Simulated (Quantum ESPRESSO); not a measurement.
# NaCl, rock salt type, strained in the (001) plane, stepped through biaxial strain in the plane, part 2 of 6

Wanted: a table for NaCl, rock salt type, strained in the (001) plane against biaxial strain in the plane, and what can be fitted to it.

Quantum ESPRESSO 7.5; plane-wave DFT, PBE, GBRV ultrasoft pseudopotentials.

So far. Step 2 (Relaxing cell and ions of the reference):  The last row is no step: it is a fresh SCF in the final cell with a new plane-wave basis, +0 meV from the row before.

## Step 3: Relaxing cell and ions, -4 %

What the set-up leaves free in this member is relaxed.

m0.relax.in

```
&control
  prefix = 'm0.relax'
  outdir = './out'
  pseudo_dir = './pseudo'
  nstep = 40
  forc_conv_thr = 0.001
  calculation = 'vc-relax'
/
&system
  ibrav = 0
  nat = 4
  ntyp = 2
  ecutwfc = 50
  ecutrho = 250
  occupations = 'fixed'
/
&electrons
  conv_thr = 1e-10
  mixing_beta = 0.6
  electron_maxstep = 120
/
&ions
/
&cell
  cell_dofree = 'z'
  press_conv_thr = 0.3
/
ATOMIC_SPECIES
  Na  22.9898  na_pbe_v1.5.uspp.F.UPF
  Cl  35.4500  cl_pbe_v1.4.uspp.F.UPF
CELL_PARAMETERS angstrom
  3.86943300864000 0.00000000000000 0.00000000000000
  0.00000000000000 3.86943300864000 0.00000000000000
  0.00000000000000 0.00000000000000 5.70021677800000
ATOMIC_POSITIONS crystal
  Na  0.000000000000 0.000000000000 0.000000000000
  Cl  0.500000000000 0.500000000000 0.000000000000
  Na  0.500000000000 0.500000000000 0.500000000000
  Cl  0.000000000000 0.000000000000 0.500000000000
K_POINTS automatic
  6 6 6 0 0 0
```

The run is started by

```sh
$ OMP_NUM_THREADS=1 mpirun -n 4 pw.x -nk 4 -in m0.relax.in > m0.relax.out
```

What it wrote:

```text
[banner, memory and clock lines left out]
Program PWSCF v.7.5 starts
[citation notice left out]

[...]
Message from routine setup:
[...]
bravais-lattice index     =            0
     lattice parameter (alat)  =       7.3122  a.u.
     unit-cell volume          =     575.9472 (a.u.)^3
     number of atoms/cell      =            4
     number of atomic types    =            2
     number of electrons       =        32.00
     number of Kohn-Sham states=           16
     kinetic-energy cutoff     =      50.0000  Ry
     charge density cutoff     =     250.0000  Ry
     scf convergence threshold =      1.0E-10
     mixing beta               =       0.6000
     number of iterations used =            8  plain     mixing
     energy convergence thresh.=      1.0E-04
     force convergence thresh. =      1.0E-03
     press convergence thresh. =      3.0E-01
     Exchange-correlation=  SLA  PW   PBX  PBC
                           (   1   4   3   4   0   0   0)
     nstep                     =           40

[...]
PseudoPot. # 1 for Na read from file:
     ./pseudo/na_pbe_v1.5.uspp.F.UPF
     Pseudo is Ultrasoft, Zval =  9.0
     Generated by new atomic code, or converted to UPF format
     Using radial grid of  819 points,  5 beta functions with:
                l(1) =   0
                l(2) =   0
                l(3) =   1
                l(4) =   1
                l(5) =   2
     Q(r) pseudized with  8 coefficients,  rinner =    1.250   1.250   1.250
                                                       1.250   1.250

     PseudoPot. # 2 for Cl read from file:
     ./pseudo/cl_pbe_v1.4.uspp.F.UPF
     Pseudo is Ultrasoft + core correction, Zval =  7.0
     Generated by new atomic code, or converted to UPF format
     Using radial grid of  909 points,  6 beta functions with:
                l(1) =   0
                l(2) =   0
                l(3) =   1
                l(4) =   1
                l(5) =   2
                l(6) =   2
     Q(r) pseudized with  8 coefficients,  rinner =    1.300   1.300   1.300
                                                       1.300   1.300

     atomic species   valence    mass     pseudopotential
     Na                9.00    22.98980     Na( 1.00)
     Cl                7.00    35.45000     Cl( 1.00)

     16 Sym. Ops., with inversion, found

[...]
number of k points=    40
[...]
Dense  grid:    38475 G-vectors     FFT dimensions: (  40,  40,  60)

     Smooth grid:    27485 G-vectors     FFT dimensions: (  36,  36,  50)

     Initial potential from superposition of free atoms

     starting charge      31.9874, renormalised to      32.0000

     negative rho (up, down):  2.948E-02 0.000E+00
     Starting wfcs are   18 randomized atomic wfcs

     per-process dynamical memory:    42.5 Mb

     Self-consistent Calculation

     iteration #  1     ecut=    50.00 Ry     beta= 0.60
     Davidson diagonalization with overlap
     ethr =  1.00E-02,  avg # of iterations =  1.0

     Threshold (ethr) on eigenvalues was too large:
     Diagonalizing with lowered threshold

     Davidson diagonalization with overlap
     ethr =  3.60E-04,  avg # of iterations =  1.8

     negative rho (up, down):  3.033E-02 0.000E+00

     total energy              =    -257.77337884 Ry
     estimated scf accuracy    <       0.10267862 Ry

     iteration #  2     ecut=    50.00 Ry     beta= 0.60
[...]
negative rho (up, down):  2.944E-02 0.000E+00

[...]
total energy              =    -257.80154367 Ry
     estimated scf accuracy    <       0.00882197 Ry

     iteration #  3     ecut=    50.00 Ry     beta= 0.60
[...]
negative rho (up, down):  2.870E-02 0.000E+00

[...]
total energy              =    -257.80277461 Ry
     estimated scf accuracy    <       0.00083009 Ry

     iteration #  4     ecut=    50.00 Ry     beta= 0.60
[...]
negative rho (up, down):  2.877E-02 0.000E+00

[...]
total energy              =    -257.80296008 Ry
     estimated scf accuracy    <       0.00018843 Ry

     iteration #  5     ecut=    50.00 Ry     beta= 0.60
[...]
negative rho (up, down):  2.882E-02 0.000E+00

[...]
total energy              =    -257.80296752 Ry
     estimated scf accuracy    <       0.00002133 Ry

     iteration #  6     ecut=    50.00 Ry     beta= 0.60
[...]
negative rho (up, down):  2.879E-02 0.000E+00

[...]
total energy              =    -257.80297693 Ry
     estimated scf accuracy    <       0.00001417 Ry

     iteration #  7     ecut=    50.00 Ry     beta= 0.60
[...]
negative rho (up, down):  2.878E-02 0.000E+00

[...]
total energy              =    -257.80297940 Ry
     estimated scf accuracy    <       0.00000022 Ry

     iteration #  8     ecut=    50.00 Ry     beta= 0.60
[...]
negative rho (up, down):  2.877E-02 0.000E+00

[...]
total energy              =    -257.80297982 Ry
     estimated scf accuracy    <          1.2E-09 Ry

     iteration #  9     ecut=    50.00 Ry     beta= 0.60
[...]
negative rho (up, down):  2.876E-02 0.000E+00

[...]
total energy              =    -257.80297982 Ry
     estimated scf accuracy    <          1.6E-10 Ry

     iteration # 10     ecut=    50.00 Ry     beta= 0.60
[...]
negative rho (up, down):  2.876E-02 0.000E+00

[...]
End of self-consistent calculation

          k = 0.0000 0.0000 0.0000 (  3445 PWs)   bands (ev):

   -47.4372 -47.4360 -19.3802 -19.3618 -19.3618 -19.3564 -19.3532 -19.3532
   -11.3960 -10.9864  -0.4306   0.7985   0.7985   1.3747   1.3747   1.3981

          k = 0.0000 0.0000 0.1131 (  3440 PWs)   bands (ev):

   -47.4371 -47.4361 -19.3791 -19.3612 -19.3612 -19.3585 -19.3537 -19.3537
   -11.3668 -11.0118  -0.3546   0.8330   0.8330   1.1977   1.3313   1.3313

[...]
highest occupied level (ev):     1.3981

!    total energy              =    -257.80297982 Ry
     estimated scf accuracy    <          8.3E-11 Ry

     The total energy is the sum of the following terms:
     one-electron contribution =    -159.71955277 Ry
     hartree contribution      =      89.60409064 Ry
     xc contribution           =     -47.85005441 Ry
     ewald contribution        =    -139.83746328 Ry

     convergence has been achieved in  10 iterations

     negative rho (up, down):  2.876E-02 0.000E+00

     Forces acting on atoms (cartesian axes, Ry/au):

     atom    1 type  1   force =     0.00000000    0.00000000    0.00000000
     atom    2 type  2   force =     0.00000000    0.00000000    0.00000000
     atom    3 type  1   force =     0.00000000    0.00000000    0.00000000
     atom    4 type  2   force =     0.00000000    0.00000000    0.00000000

     Total force =     0.000000     Total SCF correction =     0.000000

     Computing stress (Cartesian axis) and pressure

     negative rho (up, down):  2.876E-02 0.000E+00
          total   stress  (Ry/bohr**3)                   (kbar)     P=       24.95
   0.00021861   0.00000000   0.00000000           32.16        0.00        0.00
   0.00000000   0.00021861   0.00000000            0.00       32.16        0.00
   0.00000000   0.00000000   0.00007152            0.00        0.00       10.52

     BFGS Geometry Optimization
     Energy error            =      7.4E-05 Ry
     Gradient error          =      0.0E+00 Ry/Bohr
     Cell gradient error     =      1.1E+01 kbar

     number of scf cycles    =   1
     number of bfgs steps    =   0

     enthalpy           new  =    -257.8029798243 Ry

     new trust radius        =       0.0085815911 bohr
     new conv_thr            =            1.0E-10 Ry

     new unit-cell volume =    576.97690 a.u.^3 (    85.49916 Ang^3 )
     density =      2.27000 g/cm^3

CELL_PARAMETERS (angstrom)
   3.869433009   0.000000000   0.000000000
   0.000000000   3.869433009   0.000000000
   0.000000000   0.000000000   5.710408272

ATOMIC_POSITIONS (crystal)
Na               0.0000000000        0.0000000000        0.0000000000
Cl               0.5000000000        0.5000000000        0.0000000000
Na               0.5000000000        0.5000000000        0.5000000000
Cl               0.0000000000        0.0000000000        0.5000000000

[...]
NEW-OLD atomic charge density approx. for the potential
     New effective cutoffs (rho, wfc):  249.90   49.99

     negative rho (up, down):  2.878E-02 0.000E+00

     per-process dynamical memory:    83.3 Mb

[...]
!    total energy              =    -257.80305008 Ry
[...]
Total force =     0.000000     Total SCF correction =     0.000000
[...]
number of bfgs steps    =   1
[...]
WARNING: bfgs curvature condition failed, Theta= 0.881
     new trust radius        =       0.0128608947 bohr
[...]
!    total energy              =    -257.80314295 Ry
[...]
Total force =     0.000000     Total SCF correction =     0.000000
[...]
number of bfgs steps    =   2
[...]
new trust radius        =       0.0192655714 bohr
[...]
!    total energy              =    -257.80325512 Ry
[...]
Total force =     0.000000     Total SCF correction =     0.000000
[...]
number of bfgs steps    =   3
[...]
new trust radius        =       0.0288406628 bohr
[...]
!    total energy              =    -257.80336570 Ry
[...]
Total force =     0.000000     Total SCF correction =     0.000000
[...]
number of bfgs steps    =   4
[...]
new trust radius        =       0.0332259765 bohr
[...]
!    total energy              =    -257.80341366 Ry
[...]
Total force =     0.000000     Total SCF correction =     0.000000
[...]
Self-consistent Calculation

     iteration #  1     ecut=    50.00 Ry     beta= 0.60
     Davidson diagonalization with overlap
     ethr =  1.00E-06,  avg # of iterations =  7.3

     negative rho (up, down):  3.025E-02 0.000E+00

     total energy              =    -257.77877472 Ry
     estimated scf accuracy    <       0.09758645 Ry

[...]
iteration # 11     ecut=    50.00 Ry     beta= 0.60
[...]
negative rho (up, down):  2.888E-02 0.000E+00

[...]
End of self-consistent calculation

          k = 0.0000 0.0000 0.0000 (  3477 PWs)   bands (ev):

   -47.6383 -47.6373 -19.5801 -19.5601 -19.5601 -19.5590 -19.5528 -19.5528
   -11.5161 -11.1445  -0.5443   0.6789   0.6789   1.2011   1.2011   1.2339

          k = 0.0000 0.0000 0.1108 (  3517 PWs)   bands (ev):

   -47.6382 -47.6373 -19.5790 -19.5608 -19.5596 -19.5596 -19.5533 -19.5533
   -11.4901 -11.1681  -0.4676   0.7104   0.7104   1.0432   1.1620   1.1620

[...]
highest occupied level (ev):     1.2339

!    total energy              =    -257.80344908 Ry
     estimated scf accuracy    <          6.9E-13 Ry

     The total energy is the sum of the following terms:
     one-electron contribution =    -161.50830824 Ry
     hartree contribution      =      90.28894278 Ry
     xc contribution           =     -47.83587938 Ry
     ewald contribution        =    -138.74820423 Ry

     convergence has been achieved in  11 iterations

     negative rho (up, down):  2.888E-02 0.000E+00

     Forces acting on atoms (cartesian axes, Ry/au):

     atom    1 type  1   force =     0.00000000    0.00000000    0.00000000
     atom    2 type  2   force =     0.00000000    0.00000000    0.00000000
     atom    3 type  1   force =     0.00000000    0.00000000    0.00000000
     atom    4 type  2   force =     0.00000000    0.00000000    0.00000000

     Total force =     0.000000     Total SCF correction =     0.000000

     Computing stress (Cartesian axis) and pressure

     negative rho (up, down):  2.888E-02 0.000E+00
          total   stress  (Ry/bohr**3)                   (kbar)     P=       19.42
   0.00019683   0.00000000   0.00000000           28.95        0.00        0.00
   0.00000000   0.00019683   0.00000000            0.00       28.95        0.00
   0.00000000   0.00000000   0.00000240            0.00        0.00        0.35

[...]
```

The job ended after 57 s (4 MPI ranks of Intel Xeon Platinum 8375C at 2.90GHz (Ice Lake), shared host; peak memory 0.46 GiB).

The steps of the relaxation:

```
step  energy less that of the first step (eV)  largest force (eV/Å)  volume (Å³)
   1                                   0.0000                0.0000        85.35
   2                                  -0.0010                0.0000        85.50
   3                                  -0.0022                0.0000        85.73
   4                                  -0.0037                0.0000        86.07
   5                                  -0.0053                0.0000        86.59
   6                                  -0.0059                0.0000        87.18
   7                                  -0.0064                0.0000        87.18
```

```
conventional cell, symmetrised  before  after  change
                         a (Å)   3.869  3.869  +0.0 %
                         b (Å)   3.869  3.869  +0.0 %
                         c (Å)   5.700  5.823  +2.1 %
              volume (Å³/atom)   21.34  21.80  +2.1 %
```

 The last row is no step: it is a fresh SCF in the final cell with a new plane-wave basis, -0 meV from the row before.

This step gave:

```
free energy                    : -3507.5946 eV
valence top, on the run's zero : 1.234 eV
```

## Step 4: SCF with pw.x, -4 %

The self-consistent run of this member.

m0.scf.in

```
&control
  prefix = 'm0.scf'
  outdir = './out'
  pseudo_dir = './pseudo'
  calculation = 'scf'
  tprnfor = .true.
/
&system
  ibrav = 0
  nat = 4
  ntyp = 2
  ecutwfc = 40
  ecutrho = 200
  occupations = 'fixed'
  nbnd = 20
/
&electrons
  conv_thr = 1e-09
  mixing_beta = 0.6
  electron_maxstep = 120
/
ATOMIC_SPECIES
  Na  22.9898  na_pbe_v1.5.uspp.F.UPF
  Cl  35.4500  cl_pbe_v1.4.uspp.F.UPF
CELL_PARAMETERS angstrom
  3.86943300900000 0.00000000000000 0.00000000000000
  0.00000000000000 3.86943300900000 0.00000000000000
  0.00000000000000 0.00000000000000 5.82276740300000
ATOMIC_POSITIONS crystal
  Na  0.000000000000 0.000000000000 0.000000000000
  Cl  0.500000000000 0.500000000000 0.000000000000
  Na  0.500000000000 0.500000000000 0.500000000000
  Cl  0.000000000000 0.000000000000 0.500000000000
K_POINTS automatic
  6 6 6 0 0 0
```

The run is started by

```sh
$ OMP_NUM_THREADS=1 mpirun -n 4 pw.x -nk 4 -in m0.scf.in > m0.scf.out
```

What it wrote:

```text
[banner, memory and clock lines left out]
Program PWSCF v.7.5 starts
[citation notice left out]

[...]
Message from routine setup:
[...]
bravais-lattice index     =            0
     lattice parameter (alat)  =       7.3122  a.u.
     unit-cell volume          =     588.3296 (a.u.)^3
     number of atoms/cell      =            4
     number of atomic types    =            2
     number of electrons       =        32.00
     number of Kohn-Sham states=           20
     kinetic-energy cutoff     =      40.0000  Ry
     charge density cutoff     =     200.0000  Ry
     scf convergence threshold =      1.0E-09
     mixing beta               =       0.6000
     number of iterations used =            8  plain     mixing
     Exchange-correlation=  SLA  PW   PBX  PBC
                           (   1   4   3   4   0   0   0)

[...]
PseudoPot. # 1 for Na read from file:
     ./pseudo/na_pbe_v1.5.uspp.F.UPF
     Pseudo is Ultrasoft, Zval =  9.0
     Generated by new atomic code, or converted to UPF format
     Using radial grid of  819 points,  5 beta functions with:
                l(1) =   0
                l(2) =   0
                l(3) =   1
                l(4) =   1
                l(5) =   2
     Q(r) pseudized with  8 coefficients,  rinner =    1.250   1.250   1.250
                                                       1.250   1.250

     PseudoPot. # 2 for Cl read from file:
     ./pseudo/cl_pbe_v1.4.uspp.F.UPF
     Pseudo is Ultrasoft + core correction, Zval =  7.0
     Generated by new atomic code, or converted to UPF format
     Using radial grid of  909 points,  6 beta functions with:
                l(1) =   0
                l(2) =   0
                l(3) =   1
                l(4) =   1
                l(5) =   2
                l(6) =   2
     Q(r) pseudized with  8 coefficients,  rinner =    1.300   1.300   1.300
                                                       1.300   1.300

     atomic species   valence    mass     pseudopotential
     Na                9.00    22.98980     Na( 1.00)
     Cl                7.00    35.45000     Cl( 1.00)

     16 Sym. Ops., with inversion, found

[...]
number of k points=    40
[...]
Dense  grid:    28077 G-vectors     FFT dimensions: (  36,  36,  50)

     Smooth grid:    20165 G-vectors     FFT dimensions: (  30,  30,  45)

     Initial potential from superposition of free atoms

     starting charge      31.9874, renormalised to      32.0000

     negative rho (up, down):  3.104E-02 0.000E+00
     Starting wfcs are   18 randomized atomic wfcs +    2 random wfcs

     per-process dynamical memory:    32.2 Mb

     Self-consistent Calculation

     iteration #  1     ecut=    40.00 Ry     beta= 0.60
     Davidson diagonalization with overlap
     ethr =  1.00E-02,  avg # of iterations =  5.2

     Threshold (ethr) on eigenvalues was too large:
     Diagonalizing with lowered threshold

     Davidson diagonalization with overlap
     ethr =  3.25E-04,  avg # of iterations =  2.6

     negative rho (up, down):  3.197E-02 0.000E+00

     total energy              =    -257.77659914 Ry
     estimated scf accuracy    <       0.09965477 Ry

     iteration #  2     ecut=    40.00 Ry     beta= 0.60
[...]
negative rho (up, down):  3.101E-02 0.000E+00

[...]
total energy              =    -257.80150484 Ry
     estimated scf accuracy    <       0.00817606 Ry

     iteration #  3     ecut=    40.00 Ry     beta= 0.60
[...]
negative rho (up, down):  3.030E-02 0.000E+00

[...]
total energy              =    -257.80289684 Ry
     estimated scf accuracy    <       0.00075845 Ry

     iteration #  4     ecut=    40.00 Ry     beta= 0.60
[...]
negative rho (up, down):  3.037E-02 0.000E+00

[...]
total energy              =    -257.80298057 Ry
     estimated scf accuracy    <       0.00003704 Ry

     iteration #  5     ecut=    40.00 Ry     beta= 0.60
[...]
negative rho (up, down):  3.035E-02 0.000E+00

[...]
total energy              =    -257.80298930 Ry
     estimated scf accuracy    <       0.00000209 Ry

     iteration #  6     ecut=    40.00 Ry     beta= 0.60
[...]
negative rho (up, down):  3.034E-02 0.000E+00

[...]
total energy              =    -257.80299020 Ry
     estimated scf accuracy    <       0.00000106 Ry

     iteration #  7     ecut=    40.00 Ry     beta= 0.60
[...]
negative rho (up, down):  3.034E-02 0.000E+00

[...]
total energy              =    -257.80299043 Ry
     estimated scf accuracy    <          1.5E-09 Ry

     iteration #  8     ecut=    40.00 Ry     beta= 0.60
[...]
negative rho (up, down):  3.034E-02 0.000E+00

[...]
End of self-consistent calculation

          k = 0.0000 0.0000 0.0000 (  2559 PWs)   bands (ev):

   -47.6388 -47.6378 -19.5804 -19.5604 -19.5604 -19.5593 -19.5531 -19.5531
   -11.5158 -11.1442  -0.5443   0.6788   0.6788   1.2010   1.2010   1.2339
     6.4319   8.8604   9.3955  11.9829

          k = 0.0000 0.0000 0.1108 (  2530 PWs)   bands (ev):

   -47.6388 -47.6379 -19.5794 -19.5611 -19.5599 -19.5599 -19.5536 -19.5536
   -11.4898 -11.1678  -0.4675   0.7104   0.7104   1.0433   1.1620   1.1620
     6.7374   8.9324   9.5030  12.0113

[...]
highest occupied, lowest unoccupied level (ev):     1.2339    6.4319

!    total energy              =    -257.80299043 Ry
     estimated scf accuracy    <          5.1E-10 Ry

     The total energy is the sum of the following terms:
     one-electron contribution =    -161.50723875 Ry
     hartree contribution      =      90.28800436 Ry
     xc contribution           =     -47.83555181 Ry
     ewald contribution        =    -138.74820423 Ry

     convergence has been achieved in   8 iterations

     negative rho (up, down):  3.034E-02 0.000E+00

     Forces acting on atoms (cartesian axes, Ry/au):

     atom    1 type  1   force =     0.00000000    0.00000000    0.00000000
     atom    2 type  2   force =     0.00000000    0.00000000    0.00000000
     atom    3 type  1   force =     0.00000000    0.00000000    0.00000000
     atom    4 type  2   force =     0.00000000    0.00000000    0.00000000

     Total force =     0.000000     Total SCF correction =     0.000000

[...]
```

Run time: 7.6 s. Hardware: 4 MPI ranks; peak memory 0.37 GiB.

This step gave:

- free energy: -3507.5884 eV
- conduction bottom, on the run's zero: 6.432 eV
- gap by band count: 5.198 eV

(Part 2 of 6 ends here.)

[Logs are printed without paths, hosts, clocks, repeated set-up lines and the standing remarks that a program may print on its own settings, such as how far it seeks lower states.]

[Hosts, paths, dates, database ids (printed as entryN), source tags and the programs' standing remarks are cut or masked in the printed files.]

[Maps of the electrostatic potential energy from the unnamed code leave out the sawtooth potential of an applied field or a dipole correction, so their vacuum need not be flat; planar profiles and work functions include it.]
